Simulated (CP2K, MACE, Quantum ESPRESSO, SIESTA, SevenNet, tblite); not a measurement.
# 2H-MoS2/1T-ZrS2 heterobilayer (63 atoms): one interaction energy, many methods

How much energy holds the two parts of 2H-MoS2/1T-ZrS2 heterobilayer (63 atoms) together at one geometry, and how far do cheaper bases, tight binding and learned potentials lie from plane waves?

The results are calculated values.

**1. The cell**

The cell holds 63 atoms (12 Mo, 42 S and 9 Zr), with edges of 10.96, 10.96 and 21.35 Å. Recipe: 12 cells of 2H-MoS2 (a = 3.16 Å, strained +0.15 %) and 9 cells of 1T-ZrS2 (a = 3.66 Å, -0.15 %) on one hexagonal cell, twist 30.00 deg; facing planes 3.3 Å apart; 12 Å of vacuum; displaced by a Gaussian of 0.01 Å. Regions: layer 1, 36 atoms; layer 2, 27 atoms.

**2. The reference input**

Quantum ESPRESSO 7.5: Kohn-Sham DFT, PBE+D3(BJ), SSSP efficiency 1.3.0 pseudopotentials, plane waves. Its input, pw.in, for the unchanged cell:

```
&control
  calculation = 'scf'
  pseudo_dir = './pseudo'
  outdir = './tmp'
  disk_io = 'none'
  tprnfor = .true.
/
&system
  ibrav = 0
  nat = 63
  ntyp = 3
  ecutwfc = 45
  ecutrho = 360
  nosym = .true.
  occupations = 'smearing'
  smearing = 'fd'
  degauss = 0.003675
  vdw_corr = 'dft-d3'
  dftd3_version = 4
  dftd3_threebody = .false.
/
&electrons
  conv_thr = 3.2e-07
  electron_maxstep = 100
  mixing_beta = 0.2
  mixing_mode = 'local-TF'
  diagonalization = 'david'
/
ATOMIC_SPECIES
Mo 95.950 Mo.upf
S 32.060 S.upf
Zr 91.224 Zr.upf
CELL_PARAMETERS angstrom
10.96330 0.00000 0.00000
-5.48165 9.49450 0.00000
0.00000 0.00000 21.35000
ATOMIC_POSITIONS crystal
Mo 0.16720 0.66822 0.35429
S 0.16765 0.49996 0.42826
S 0.16799 0.50060 0.27987
Mo 0.33394 0.00091 0.35499
[... 57 atom lines left out ...]
S 0.17514 0.65345 0.71901
S 0.28399 0.54179 0.58201
K_POINTS gamma
```

```console
$ OMP_NUM_THREADS=1 mpirun -np 2 pw.x -in pw.in > output.txt
```

It took 16 min on 2 MPI ranks of Arm Neoverse V1, shared host; peak memory 5.2 GiB.

It converged with an r.m.s. force component of 0.19 eV/Å.

**3. Levels of theory**

Every level solves the same cells as single points, and levels with atom-centred bases add cells with ghost atoms. CPU time is summed over a level's finished runs, on a host shared with the other runs, so it is rough; the force column is the median over cells of the r.m.s. difference of force components from the reference.

| level | basis or training data | k-points | runs finished | CPU time | peak memory (GiB) | force difference (meV/Å) |
| --- | --- | --- | --- | --- | --- | --- |
| QE, PBE+D3(BJ) | plane waves, SSSP efficiency, 45/360 Ry | Γ | 3 of 3 | 58 min | 5.2 | reference |
| CP2K double zeta, PBE+D3(BJ) | DZVP-MOLOPT-SR, GTH-PBE potentials, 600 Ry | Γ | 5 of 5 | - | - | 31 |
| tblite GFN1-xTB | tight binding with its own dispersion term | Γ | 3 of 3 | - | - | 311 |
| MACE MP-0b3 medium | trained on PBE(+U) plane-wave data | - | 3 of 3 | - | - | 103 |
| SevenNet 0 | trained on PBE(+U) plane-wave data | - | 3 of 3 | - | - | 124 |

The reference's own r.m.s. force component runs from 119 to 228 meV/Å over these cells.

**4. Interaction energy**

Whole cell less its two parts, each frozen at its place in the whole and solved in the same cell at the same level, so that each level's energy zero cancels. The face is 104.1 Å²; the nearest atoms of the two parts stand 3.39 Å apart. Counterpoise: each part solved again with the other's basis functions left in place, without its atoms.

| level | interaction (eV) | per area (meV/Å²) | with counterpoise (meV/Å²) | pairwise dispersion term (meV/Å²) | the rest (meV/Å²) | net force on the upper part, outwards (eV/Å) |
| --- | --- | --- | --- | --- | --- | --- |
| QE, PBE+D3(BJ) | -2.375 | -22.8 | - | -25.0 | 2.2 | -0.65 |
| CP2K double zeta, PBE+D3(BJ) | -2.884 | -27.7 | -22.9 | -24.8 | -2.9 | -1.08 |
| tblite GFN1-xTB | -5.632 | -54.1 | - | - | - | -1.57 |
| MACE MP-0b3 medium | 0.102 | 1.0 | - | - | - | 0.81 |
| SevenNet 0 | 0.115 | 1.1 | - | - | - | 0.40 |

The rest is the uncorrected interaction less the dispersion term. Worked for the reference: -48394.4238 eV for the whole, less -30301.8084 and -18090.2402 eV for the parts, leaves -2.3752 eV; over 104.1 Å² that is -22.8 meV/Å², or -0.37 J/m².

**5. Gaps**

Highest filled to lowest empty Kohn-Sham level on the runs' k-points, in eV; a dash marks partly filled levels or a spacing under 0.15 eV.

| level | whole | lower part | upper part |
| --- | --- | --- | --- |
| QE, PBE+D3(BJ) | 0.79 | 1.71 | 1.20 |
| CP2K double zeta, PBE+D3(BJ) | 0.71 | 1.68 | 1.21 |

**6. What came out**

With plane waves (PBE+D3(BJ)) the parts bind by 22.8 meV/Å² at this geometry: the dispersion term gives -25.0 and the rest 2.2 meV/Å². The reference's net force on the upper part is 0.65 eV/Å towards the lower one, so its minimum lies at another spacing. CP2K double zeta, PBE+D3(BJ) gives -27.7 meV/Å²; counterpoise takes 4.8 off the binding and leaves -22.9, closer to the reference.

CP2K double zeta, PBE+D3(BJ) shares the reference's dispersion term within 1 meV/Å², so agreement with it tests only the rest. The net force on the upper part has the other sign in MACE MP-0b3 medium and SevenNet 0. The learned potentials give 1.0 (MACE MP-0b3 medium) and 1.1 (SevenNet 0) meV/Å². They carry no dispersion term, so the fair yardstick is the reference without it, 2.2 meV/Å². tblite GFN1-xTB gives -54.1 meV/Å², 2.4 times the reference. The gap of the whole cell runs from 0.71 to 0.79 eV over the DFT levels.

Caveats: The parts are frozen, so their deformation isn't counted. Without counterpoise, atom-centred bases tend to overbind, since each part borrows the other's functions; counterpoise can overcorrect a small basis. The parts also feel their periodic images across the vacuum, and no dipole correction is made. No level relaxed the geometry, so these aren't equilibrium binding energies. The reference samples only Γ, in a cell whose shortest periodic width is 9 Å. The reference isn't exact: its cutoffs and mesh weren't converged further here. The learned potentials mimic data converged in k, so the sampling error of the reference's coarse mesh counts against them here, while programs on the same mesh share it. CP2K warns in some runs that its smearing reaches the highest orbitals computed, so too few empty orbitals were added. Spin–orbit coupling is left out. The reference has no spin polarisation, so local moments can't form. Where levels are smeared, the DFT runs use Fermi–Dirac occupations at 580 K (0.05 eV), and energies are free energies.

[Logs are printed without paths, hosts, clocks, repeated set-up lines and the standing remarks that a program may print on its own settings, such as how far it seeks lower states.]

[Hosts, paths, dates, database ids (printed as entryN), source tags and the programs' standing remarks are cut or masked in the printed files.]
